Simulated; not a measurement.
## Au(111) / 2 layers Al(111) / Au(111): conductance against the span of the transmission's k-mesh

A convergence study of Au(111) / 2 layers Al(111) / Au(111) over the span of the transmission's k-mesh.

Main program and level: unnamed code; plane-wave DFT, PBE, PAW files; ballistic transport by layer matching (Landauer), zero bias.

## 1. The starting structure

The cell holds 12 atoms: 10 Au and 2 Al. Its edges and angles: a = 2.884 Å, b = 2.884 Å, c = 28.151 Å, α = 90.0°, β = 90.0°, γ = 120.0°. It derives from Au and Al. Regions: lead, 10 atoms (10 Au); films, 2 atoms (2 Al). The structure is stacked along c, and the current runs across the ab planes.

## 2. Rung 1

This rung of a ladder sets the span of the transmission's k-mesh to 10 Å, coarser than advised. Energies from -0.27 to 0.27 eV in steps of 0.036 eV cover the slope of the Fermi function at 300 K, so the program can form a conductance.

input.yaml

```yaml
crystal:
  lattice:
    - [2.8837582304, 0.0, 0.0]
    - [-1.4418791152, 2.4974078859, 0.0]
    - [0.0, 0.0, 28.1508287041]
  atoms:
    - { symbol: Au, position: [0.0, 0.0, 0.0418207712] }
    - { symbol: Au, position: [0.3333333333, 0.6666666667, 0.1254623137] }
    - { symbol: Au, position: [0.6666666667, 0.3333333333, 0.2091038562] }
    - { symbol: Au, position: [0.0, 0.0, 0.2927453987] }
    - { symbol: Al, position: [0.3333333333, 0.6666666667, 0.3754623137] }
    - { symbol: Al, position: [0.6666666667, 0.3333333333, 0.4572546013] }
    - { symbol: Au, position: [0.0, 0.0, 0.5399715163] }
    - { symbol: Au, position: [0.3333333333, 0.6666666667, 0.6236130588] }
    - { symbol: Au, position: [0.6666666667, 0.3333333333, 0.7072546013] }
    - { symbol: Au, position: [0.0, 0.0, 0.7908961438] }
    - { symbol: Au, position: [0.3333333333, 0.6666666667, 0.8745376863] }
    - { symbol: Au, position: [0.6666666667, 0.3333333333, 0.9581792288] }
kpoints:
  mp_grid: { grid: [13, 13, 1] }
hamiltonian:
  xc: pbe
scf:
  occupations: { method: fermi_dirac, width: 0.1 }
output:
  transmission: { leads: [[0, 1]], kmesh: [6, 6], e_range: [-0.27, 0.27], de: 0.036 }
```

Run with:

```console
$ dft run input.yaml --threads 4 --pin off --max-ram 8192MiB --backend cpu --events-out ev --progress --plain --runs-dir out
```

Numbers of over 12 decimals in the logs are rounded to 6 here.

Log:

```text
Engine: dft, x86_64-unknown-linux-gnu
Pseudopotentials: kind: paw
Pseudopotential: Au, paw, valence charge 19, recommended cutoff 420 eV (normal), Au.paw
Pseudopotential: Al, paw, valence charge 3, recommended cutoff 420 eV (normal), Al.paw
Functional definition: PBE
  parameter kappa = 0.804
  parameter beta = 0.066725
  exchange = pbe_x(kappa = kappa, mu = beta*pi^2/3)
  correlation = pbe_c(beta = beta)
Crystal: 12 atoms, lattice volume = 202.740 Å³
Basis set: ecut = 420 eV, 3959 PW (Γ)
Bands: 118, of which v1, the nominal top of the filled ones, is band 98 counted from 1 (97 counted from 0)
Symmetry: 12 space group operations
Space group: P-3m1 (ITA 164), of the structure as read, at distance tolerance 5.9e-5 Å
k-points: 21 of 169
Non-local potential: Au, projectors of the file, l = 0: 3, l = 1: 2, l = 2: 2, l = 3: 1
Non-local potential: Al, projectors of the file, l = 0: 2, l = 1: 2, l = 2: 1
PAW form: soft (Blöchl's): semilocal exchange-correlation on the pseudo side does not see the compensation charge
PAW one-centre angular grid: Au, 590 points (default); XC on 64 Gauss nodes
PAW one-centre angular grid: Al, 110 points (default); XC on 64 Gauss nodes
Initial density: superposition of atomic densities (neutral atoms: chi_scale 0, normalization atom), corrected by the library's trained network
Initial wavefunctions: pseudopotential atomic-orbital guess
Functional: x = pbe(κ = 0.804, μ = 0.219515), c = pbe(β = 0.066725)
SCF iter   1: F=—  HF=-132568.551073 eV  |F-HF|=—  |Δ(HF+E_count)|=         —  Δρ=3.89e-3  dr2=2.33e0  ethr=1.77e-3  ⟨swp⟩=5.1  Hψ=8279  notcnv=0  defer=112
preconditioner: auto → Kerker (q_TF=auto, 2.713 Å⁻¹)  [metal: Δε(μ)=0.091 eV  Ē_g=9.631 eV  σ=0.100 eV  W_gap=0.21  n_scr=78 (ndim 8)  ℏωp=28.1 eV  f_vac=0.000  D(μ)=2.97/eV (n_scr^D=14)]
SCF iter   2: F=—  HF=-132568.537671 eV  |F-HF|=—  |Δ(HF+E_count)|=   1.34e-2  Δρ=2.37e-3  dr2=1.26e0  ethr=1.19e-3  ⟨swp⟩=1.0  Hψ=2856  notcnv=0  defer=121
SCF iter   3: F=—  HF=-132568.518904 eV  |F-HF|=—  |Δ(HF+E_count)|=   1.88e-2  Δρ=7.19e-4  dr2=6.82e-2  ethr=6.45e-4  ⟨swp⟩=1.0  Hψ=2298  notcnv=0  defer=128
SCF iter   4: F=—  HF=-132568.517702 eV  |F-HF|=—  |Δ(HF+E_count)|=   1.20e-3  Δρ=3.79e-4  dr2=5.33e-3  ethr=3.48e-5  ⟨swp⟩=1.0  Hψ=2456  notcnv=0  defer=126
SCF iter   5: F=—  HF=-132568.517529 eV  |F-HF|=—  |Δ(HF+E_count)|=   1.73e-4  Δρ=1.28e-4  dr2=9.97e-4  ethr=2.72e-6  ⟨swp⟩=1.0  Hψ=2293  notcnv=0  defer=126
SCF iter   6: F=—  HF=-132568.517490 eV  |F-HF|=—  |Δ(HF+E_count)|=   3.94e-5  Δρ=4.32e-5  dr2=5.33e-5  ethr=5.09e-7  ⟨swp⟩=1.2  Hψ=2300  notcnv=0  defer=126
SCF iter   7: F=—  HF=-132568.517815 eV  |F-HF|=—  |Δ(HF+E_count)|=   3.26e-4  Δρ=1.79e-5  dr2=5.91e-6  ethr=2.72e-8  ⟨swp⟩=1.3  Hψ=2372  notcnv=0  defer=126
SCF iter   8: F=—  HF=-132568.517815 eV  |F-HF|=—  |Δ(HF+E_count)|=   3.14e-7  Δρ=6.63e-6  dr2=1.91e-6  ethr=3.02e-9  ⟨swp⟩=1.1  Hψ=2295  notcnv=0  defer=126
SCF iter   9: F=—  HF=-132568.517815 eV  |F-HF|=—  |Δ(HF+E_count)|=   5.50e-8  Δρ=2.29e-6  dr2=1.47e-7  ethr=9.75e-10  ⟨swp⟩=1.0  Hψ=2293  notcnv=0  defer=126
SCF iter  10: F=-132568.517815 eV  HF=-132568.517815 eV  |F-HF|=1.27e-8  |Δ(HF+E_count)|=   7.86e-9  Δρ=1.21e-6  dr2=1.38e-8  ethr=5.10e-11  ⟨swp⟩=9.0  Hψ=8406  notcnv=0
SCF 1 converged in 10 iterations: F = -132568.517815 eV  dr2 = 1.38e-8
  greatest PAW one-centre occupation: 1.000 electrons in one spin orbital (limit 2), on the Au atom at site 6 (counted from 0), in its partial waves of l = 0
transmission: 31 of 301 steps passed
transmission: 62 of 301 steps passed
[...]
transmission: 301 of 301 steps passed
SCF converged after 10 iterations
Free energy (F): -132568.517815 eV
Harris-Foulkes:  -132568.517815 eV  (|F-HF|=1.27e-8)
Internal energy: -132568.409155 eV  (E = F + TS)
E sigma→0 (E₀):  -132568.463485 eV
Entropy (-TS):   -0.108660 eV (-9.055 meV/atom)
Fermi energy:    18.792252 eV
--- Per-component energies (eV) ---
  E_band       = -2363.428403
  E_kinetic    = 6097.730341
  E_local      = -58728.012837  (includes V_loc(G=0)·N_el)
  E_nonlocal   = 761.068392
  E_hartree    = 27970.742203
  E_xc         = -2362.603279
  E_vxc        = -2814.592191  (∫ρ·V_xc dr)
  E_paw        = -98000.908797  (= ΣΔE_a)
  E_vpaw       = -3621.104239  (= ΣTr[D̂ρ^β])
  E_aug_tail   = 0.014844  (compensation charges beyond the density's cutoff)
  E_ewald      = -8306.440022
  E_smearing   = -0.108660  (= −TS)
  E_closure    = -0.000000  (closes the sum)
  Σ components = -132568.517815   (vs F -132568.517815, Δ=0.00e0)
--- Band table (eV; the first three rows and the last of 21) ---
  k-point 0: bands = [... 94 lower, 15.9840, 16.2678, 16.2678, 16.5216, 16.5216, 16.6953, 16.6953, 17.3412, ... 16 higher]
  k-point 1: bands = [... 94 lower, 16.0010, 16.2806, 16.3116, 16.5339, 16.7082, 16.8870, 17.2025, 18.2983, ... 16 higher]
  k-point 2: bands = [... 94 lower, 16.2476, 16.3083, 16.5634, 16.7406, 16.8897, 17.7166, 18.0405, 19.5604, ... 16 higher]
  k-point 20: bands = [... 94 lower, 19.8062, 20.2284, 20.4910, 20.5599, 20.6492, 21.4042, 21.5525, 21.6716, ... 16 higher]
--- Transmission ---
  basis      : 61 plane waves across, 43 finite elements along
  points     : 7, standing for a mesh of 6 x 6
  filling    : by the input's occupations and mesh, since the crystals that have channels conduct as metals do. If one of these is a semiconductor, that mesh has misplaced its level
  energies   : 16 from -0.270000 to 0.270000 eV about the Fermi level, 0.036000 eV apart; the leads are filled to 0.000000 eV, and channels, transmission and decay are at 0.018000 eV
  crystal 0  : Au1, at the sites [0, 1], period 2.3546 Å, over 23.55 Å; its Hamiltonian steps by up to 1.7 meV
    offset         : up to 0.0000 Å between an atom of the period and one for which it stands
    filled         : 86.7 meV over the level at which it is neutral
    channels       : 9.166667e-1 a spin
    conductance    : 9.8616e14 S/m² at 300 K; may be off by some 0.0 % by where its bands' edges are placed, 33.7 % from the k-mesh, 0.0 % from the distance to neutral
    slowest decay  : 0.1400 /Å at (0.0000, 0.0000)
  junction   : crystal 0 to crystal 0, -1.66 to 24.14 Å
    transmission   : 8.672469e-1 a spin
    conductance    : 9.3400e14 S/m² at 300 K (6.2060e14 on every other point, 9.3389e14 on every other energy)
    error estimate : 0.0 % from the energy spacing and 0.0 % from band edges of the leads and from resonances (wavevectors taken as independent; lower de), 39.6 % from the k-mesh, 0.0 % from the steps of its leads' Hamiltonians or their offsets (lay more layers), 0.5 % from the distance to neutral
    resistance     : 5.6591e-5 Ω µm² beyond half of each lead's own
```

Wall time 9.5 s (4 threads of Intel Xeon Platinum 8259CL at 2.50GHz (Skylake/Cascade Lake), shared host); peak memory 0.95 GiB.

The run finished; it serves as a test, and its numbers are not taken as the result.

## 3. Rung 2

This rung of a ladder sets the span of the transmission's k-mesh to 20 Å, coarser than advised.

Edit input.yaml of step 2 so:

```diff
@@ -25,2 +25,6 @@
 output:
-  transmission: { leads: [[0, 1]], kmesh: [6, 6], e_range: [-0.27, 0.27], de: 0.036 }
+  transmission:
+    leads: [[0, 1]]
+    kmesh: [10, 10]
+    e_range: [-0.27, 0.27]
+    de: 0.036
```

Log:

```text
[...]
Crystal: 12 atoms, lattice volume = 202.740 Å³
Basis set: ecut = 420 eV, 3959 PW (Γ)
Bands: 118, of which v1, the nominal top of the filled ones, is band 98 counted from 1 (97 counted from 0)
Symmetry: 12 space group operations
[...]
k-points: 21 of 169
[...]
SCF iter   1: F=—  HF=-132568.551073 eV  |F-HF|=—  |Δ(HF+E_count)|=         —  Δρ=3.89e-3  dr2=2.33e0  ethr=1.77e-3  ⟨swp⟩=5.1  Hψ=8279  notcnv=0  defer=112
[...]
SCF iter  10: F=-132568.517815 eV  HF=-132568.517815 eV  |F-HF|=1.27e-8  |Δ(HF+E_count)|=   7.86e-9  Δρ=1.21e-6  dr2=1.38e-8  ethr=5.10e-11  ⟨swp⟩=9.0  Hψ=8406  notcnv=0
SCF 1 converged in 10 iterations: F = -132568.517815 eV  dr2 = 1.38e-8
[...]
transmission: 62 of 602 steps passed
transmission: 121 of 602 steps passed
[...]
transmission: 602 of 602 steps passed
SCF converged after 10 iterations
Free energy (F): -132568.517815 eV
[...]
Internal energy: -132568.409155 eV  (E = F + TS)
E sigma→0 (E₀):  -132568.463485 eV
Entropy (-TS):   -0.108660 eV (-9.055 meV/atom)
Fermi energy:    18.792252 eV
[...]
--- Band table (eV; the first three rows and the last of 21) ---
  k-point 0: bands = [... 94 lower, 15.9840, 16.2678, 16.2678, 16.5216, 16.5216, 16.6953, 16.6953, 17.3412, ... 16 higher]
  k-point 1: bands = [... 94 lower, 16.0010, 16.2806, 16.3116, 16.5339, 16.7082, 16.8870, 17.2025, 18.2983, ... 16 higher]
  k-point 2: bands = [... 94 lower, 16.2476, 16.3083, 16.5634, 16.7406, 16.8897, 17.7166, 18.0405, 19.5604, ... 16 higher]
  k-point 20: bands = [... 94 lower, 19.8062, 20.2284, 20.4910, 20.5599, 20.6492, 21.4042, 21.5525, 21.6716, ... 16 higher]
--- Transmission ---
  basis      : 61 plane waves across, 43 finite elements along
  points     : 14, standing for a mesh of 10 x 10
[...]
filled         : 75.4 meV over the level at which it is neutral
    channels       : 8.700000e-1 a spin
[...]
slowest decay  : 0.1400 /Å at (0.0000, 0.0000)
  junction   : crystal 0 to crystal 0, -1.66 to 24.14 Å
    transmission   : 7.371762e-1 a spin
[...]
resistance     : 1.9511e-4 Ω µm² beyond half of each lead's own
```

Elapsed: 12 s, on 4 threads; peak memory 0.95 GiB; 44 s of CPU time.

The run finished; it serves as a test, and its numbers are not taken as the result.

## 4. Rung 3

This rung of a ladder sets the span of the transmission's k-mesh to 35 Å.

Edit input.yaml of step 3 so:

```diff
@@ -27,3 +27,3 @@
     leads: [[0, 1]]
-    kmesh: [10, 10]
+    kmesh: [16, 16]
     e_range: [-0.27, 0.27]
```

Log:

```text
[...]
Crystal: 12 atoms, lattice volume = 202.740 Å³
Basis set: ecut = 420 eV, 3959 PW (Γ)
Bands: 118, of which v1, the nominal top of the filled ones, is band 98 counted from 1 (97 counted from 0)
Symmetry: 12 space group operations
[...]
k-points: 21 of 169
[...]
SCF iter   1: F=—  HF=-132568.551073 eV  |F-HF|=—  |Δ(HF+E_count)|=         —  Δρ=3.89e-3  dr2=2.33e0  ethr=1.77e-3  ⟨swp⟩=5.1  Hψ=8279  notcnv=0  defer=112
[...]
SCF iter  10: F=-132568.517815 eV  HF=-132568.517815 eV  |F-HF|=1.27e-8  |Δ(HF+E_count)|=   7.86e-9  Δρ=1.21e-6  dr2=1.38e-8  ethr=5.10e-11  ⟨swp⟩=9.0  Hψ=8406  notcnv=0
SCF 1 converged in 10 iterations: F = -132568.517815 eV  dr2 = 1.38e-8
[...]
transmission: 129 of 1290 steps passed
transmission: 258 of 1290 steps passed
[...]
transmission: 1290 of 1290 steps passed
SCF converged after 10 iterations
Free energy (F): -132568.517815 eV
[...]
Internal energy: -132568.409155 eV  (E = F + TS)
E sigma→0 (E₀):  -132568.463485 eV
Entropy (-TS):   -0.108660 eV (-9.055 meV/atom)
Fermi energy:    18.792252 eV
[...]
--- Band table (eV; the first three rows and the last of 21) ---
  k-point 0: bands = [... 94 lower, 15.9840, 16.2678, 16.2678, 16.5216, 16.5216, 16.6953, 16.6953, 17.3412, ... 16 higher]
  k-point 1: bands = [... 94 lower, 16.0010, 16.2806, 16.3116, 16.5339, 16.7082, 16.8870, 17.2025, 18.2983, ... 16 higher]
  k-point 2: bands = [... 94 lower, 16.2476, 16.3083, 16.5634, 16.7406, 16.8897, 17.7166, 18.0405, 19.5604, ... 16 higher]
  k-point 20: bands = [... 94 lower, 19.8062, 20.2284, 20.4910, 20.5599, 20.6492, 21.4042, 21.5525, 21.6716, ... 16 higher]
--- Transmission ---
  basis      : 61 plane waves across, 43 finite elements along
  points     : 30, standing for a mesh of 16 x 16
[...]
filled         : 67.8 meV over the level at which it is neutral
    channels       : 8.085938e-1 a spin
[...]
slowest decay  : 0.0932 /Å at (0.0625, 0.0000)
  junction   : crystal 0 to crystal 0, -1.66 to 24.14 Å
    transmission   : 7.182701e-1 a spin
[...]
resistance     : 1.4796e-4 Ω µm² beyond half of each lead's own
```

Elapsed: 17 s, on 4 threads; peak memory 0.96 GiB.

This step gave:

```
free energy                                                                : -132568.5178 eV
energy at zero smearing                                                    : -132568.4635 eV
Fermi energy                                                               : 18.79 eV
cell area                                                                  : 7.202 Å²
step of the lead's potential                                               : 1.7 meV
ballistic conductance of the lead                                          : 8.70e14 S/m²
estimated errors of the lead's conductance                                 : 0, 9.8, 0 % (band edges, k-mesh, distance from neutral)
lead conductance per cell                                                  : 0.8086 G₀
conductance of the junction                                                : 7.71e14 S/m²
junction conductance per cell                                              : 0.7163 G₀
estimated errors of the junction's conductance                             : 0.1, 0, 9.2, 0.1, 0.6 % (energy step, band edges, k-mesh, leads' steps, distance from neutral)
area resistance that the stack adds (contact term taken off, spin by spin) : 0.1480 fΩ m²
```

Per spin. Table of transmission, zone mean by energy, zero at the Fermi level:

| energy (eV) | transmission, zone mean |
| --- | --- |
| -0.270 | 0.737 |
| -0.234 | 0.731 |
| -0.198 | 0.721 |
| -0.162 | 0.714 |
| -0.126 | 0.712 |
| -0.090 | 0.711 |
| -0.054 | 0.711 |
| -0.018 | 0.712 |
| 0.018 | 0.718 |
| 0.054 | 0.725 |
| 0.090 | 0.728 |
| 0.126 | 0.728 |
| 0.162 | 0.727 |
| 0.198 | 0.724 |
| 0.234 | 0.721 |
| 0.270 | 0.717 |

The lead's potential steps by 1.7 meV from period to period, small in itself. The program estimates the junction's conductance to 9.2 % from the k-mesh, 0.6 % from the leads' distance from neutral and 0.1 % from their steps.

## 5. Rung 4

This rung of a ladder sets the span of the transmission's k-mesh to 60 Å.

Edit input.yaml of step 4 so:

```diff
@@ -27,3 +27,3 @@
     leads: [[0, 1]]
-    kmesh: [16, 16]
+    kmesh: [26, 26]
     e_range: [-0.27, 0.27]
```

Log:

```text
[...]
Crystal: 12 atoms, lattice volume = 202.740 Å³
Basis set: ecut = 420 eV, 3959 PW (Γ)
Bands: 118, of which v1, the nominal top of the filled ones, is band 98 counted from 1 (97 counted from 0)
Symmetry: 12 space group operations
[...]
k-points: 21 of 169
[...]
--- Transmission ---
  basis      : 61 plane waves across, 43 finite elements along
  points     : 70, standing for a mesh of 26 x 26
[...]
filled         : 39.2 meV over the level at which it is neutral
    channels       : 7.855030e-1 a spin
[...]
slowest decay  : 0.0571 /Å at (0.0769, 0.0000)
  junction   : crystal 0 to crystal 0, -1.66 to 24.14 Å
    transmission   : 7.173451e-1 a spin
[...]
resistance     : 1.1282e-4 Ω µm² beyond half of each lead's own
[key lines of the parts left out:]
SCF converged after 10 iterations
Free energy (F): -132568.517815 eV
Fermi energy:    18.792252 eV
```

Run time: 27 s. Hardware: 4 threads; peak memory 0.96 GiB; 1.7 min of CPU time.

Numbers from this step:

```
ballistic conductance of the lead                                          : 8.45e14 S/m²
estimated errors of the lead's conductance                                 : 0, 4.6, 0 % (band edges, k-mesh, distance from neutral)
lead conductance per cell                                                  : 0.7859 G₀
conductance of the junction                                                : 7.72e14 S/m²
junction conductance per cell                                              : 0.7174 G₀
estimated errors of the junction's conductance                             : 0, 0, 4.2, 0, 0.1 % (energy step, band edges, k-mesh, leads' steps, distance from neutral)
area resistance that the stack adds (contact term taken off, spin by spin) : 0.1128 fΩ m²
```

Per spin. The transmission, zone mean by energy, zero at the Fermi level:

| energy (eV) | transmission, zone mean |
| --- | --- |
| -0.270 | 0.718 |
| -0.234 | 0.720 |
| -0.198 | 0.719 |
| -0.162 | 0.719 |
| -0.126 | 0.719 |
| -0.090 | 0.719 |
| -0.054 | 0.719 |
| -0.018 | 0.718 |
| 0.018 | 0.717 |
| 0.054 | 0.715 |
| 0.090 | 0.713 |
| 0.126 | 0.711 |
| 0.162 | 0.711 |
| 0.198 | 0.711 |
| 0.234 | 0.708 |
| 0.270 | 0.719 |

The conductance of the junction is 7.7e14 S/m², 0.15 % over the 7.7e14 S/m² of the last finished run, within the error estimates, leads' steps apart, of 9.2 and 4.2 %.

## 6. Rung 5

This rung of a ladder sets the span of the transmission's k-mesh to 100 Å.

Edit input.yaml of step 5 so:

```diff
@@ -27,3 +27,3 @@
     leads: [[0, 1]]
-    kmesh: [26, 26]
+    kmesh: [42, 42]
     e_range: [-0.27, 0.27]
```

Log:

```text
[...]
Crystal: 12 atoms, lattice volume = 202.740 Å³
Basis set: ecut = 420 eV, 3959 PW (Γ)
Bands: 118, of which v1, the nominal top of the filled ones, is band 98 counted from 1 (97 counted from 0)
Symmetry: 12 space group operations
[...]
k-points: 21 of 169
[...]
--- Transmission ---
  basis      : 61 plane waves across, 43 finite elements along
  points     : 169, standing for a mesh of 42 x 42
[...]
filled         : 24.7 meV over the level at which it is neutral
    channels       : 8.180272e-1 a spin
[...]
slowest decay  : 0.0298 /Å at (0.3333, 0.1905)
  junction   : crystal 0 to crystal 0, -1.66 to 24.14 Å
    transmission   : 7.190358e-1 a spin
[...]
resistance     : 1.3891e-4 Ω µm² beyond half of each lead's own
[key lines of the parts left out:]
SCF converged after 10 iterations
Free energy (F): -132568.517815 eV
Fermi energy:    18.792252 eV
```

The job ended after 57 s (4 threads; peak memory 0.96 GiB; 3.5 min of CPU time).

Numbers from this step:

```
ballistic conductance of the lead                                          : 8.61e14 S/m²
estimated errors of the lead's conductance                                 : 0, 1.4, 0.9 % (band edges, k-mesh, distance from neutral)
lead conductance per cell                                                  : 0.8006 G₀
conductance of the junction                                                : 7.69e14 S/m²
junction conductance per cell                                              : 0.7150 G₀
estimated errors of the junction's conductance                             : 0, 0, 1.7, 0.2, 0.5 % (energy step, band edges, k-mesh, leads' steps, distance from neutral)
area resistance that the stack adds (contact term taken off, spin by spin) : 0.1389 fΩ m²
```

[end of part 1 of 2]

[Logs are printed without paths, hosts, clocks, repeated set-up lines and the standing remarks that a program may print on its own settings, such as how far it seeks lower states.]

[Hosts, paths, dates, database ids (printed as entryN), source tags and the programs' standing remarks are cut or masked in the printed files.]
